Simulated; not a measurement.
# H-type MoTe2 bilayer (3R stacking): gap against applied field, fitted and tested on a withheld row

System: H-type MoTe2 bilayer (3R stacking), 4 Te and 2 Mo in the cell. Cell as run: a = 3.505, b = 3.505, c = 28.488 Å, angles 90.0, 90.0, 120.0°, 6 atoms. From the study “H-type MoTe2 bilayer (3R stacking) in a perpendicular field”.

Method: plane-wave DFT, PBE-D3(BJ), built-in PAW; response to a field along the normal, atoms held. The program's warnings: xc potential rough in thin density. Semilocal functionals give gaps that are too small, and excitons are not included. Spin-orbit coupling is left out, which matters for the bands of elements this heavy.

The smaller of the gaps on the path and on the k-mesh, counted as 0 under 0.03 eV.

The table, with one value held back:

| applied field (V/Å) | gap (eV) |
| --- | --- |
| -0.4 | 0.7994 |
| -0.3 | 0.8219 |
| -0.2 | 0.8415 |
| -0.1 | 0.8576 |
| -0.05 | 0.8642 |
| 0 | 0.8695 |
| 0.05 | 0.8727 |
| 0.1 | 0.8748 |
| 0.2 | 0.8759 |
| 0.3 | 0.8727 |
| 0.4 | ? |

Q: What gap should the row at applied field = 0.4 V/Å hold? Fit a suitable law to the other rows.

**Law.** A field shifts band edges to first order where they sit on different layers and to second order through mixing, so the gap is fitted as a parabola in the field. In symbols, E_g = c0 + c1 F + c2 F², with gap in eV.

**Fit.** Least squares on 10 rows gives c0 = 0.86859, c1 = 0.083681 and c2 = -0.229736.

| applied field (V/Å) | computed | fit | computed − fit |
| --- | --- | --- | --- |
| -0.4 | 0.7994 | 0.79836 | 0.00104 |
| -0.3 | 0.8219 | 0.82281 | -0.00091 |
| -0.2 | 0.8415 | 0.84266 | -0.00116 |
| -0.1 | 0.8576 | 0.85792 | -0.00032 |
| -0.05 | 0.8642 | 0.86383 | 0.00037 |
| 0 | 0.8695 | 0.86859 | 0.00091 |
| 0.05 | 0.8727 | 0.87220 | 0.00050 |
| 0.1 | 0.8748 | 0.87466 | 0.00014 |
| 0.2 | 0.8759 | 0.87614 | -0.00024 |
| 0.3 | 0.8727 | 0.87302 | -0.00032 |

The linear term is 0.0837 eV per V/Å and the quadratic one -0.23 eV per (V/Å)².

**Prediction.** At applied field = 0.4 V/Å the law predicts 0.86530 eV. The computed value is 0.8652 eV, 0.00010 below the prediction (under 0.1 % of it). The row lies beyond the fitted rows, so this is an extrapolation. The miss is smaller than the rms residual of the fit, 0.00069.

Measured cost of this study's runs, whether or not they are used above (PBE-D3(BJ), Te2Mo, 6 atoms, k-mesh 18×18×1, cutoff 420 eV), all on 4 threads of Intel Xeon at 2.50GHz (Skylake/Cascade Lake), shared host:

| run | runs | wall time |
| --- | --- | --- |
| SCF, bands and DOS | 1 | 54 s |
| SCF and bands | 10 | 55 s to 2.4 min each |

[Hosts, paths, dates, database ids (printed as entryN), source tags and the programs' standing remarks are cut or masked in the printed files.]

[Maps of the electrostatic potential energy from the program leave out the sawtooth potential of an applied field or a dipole correction, so their vacuum need not be flat; planar profiles and work functions include it.]
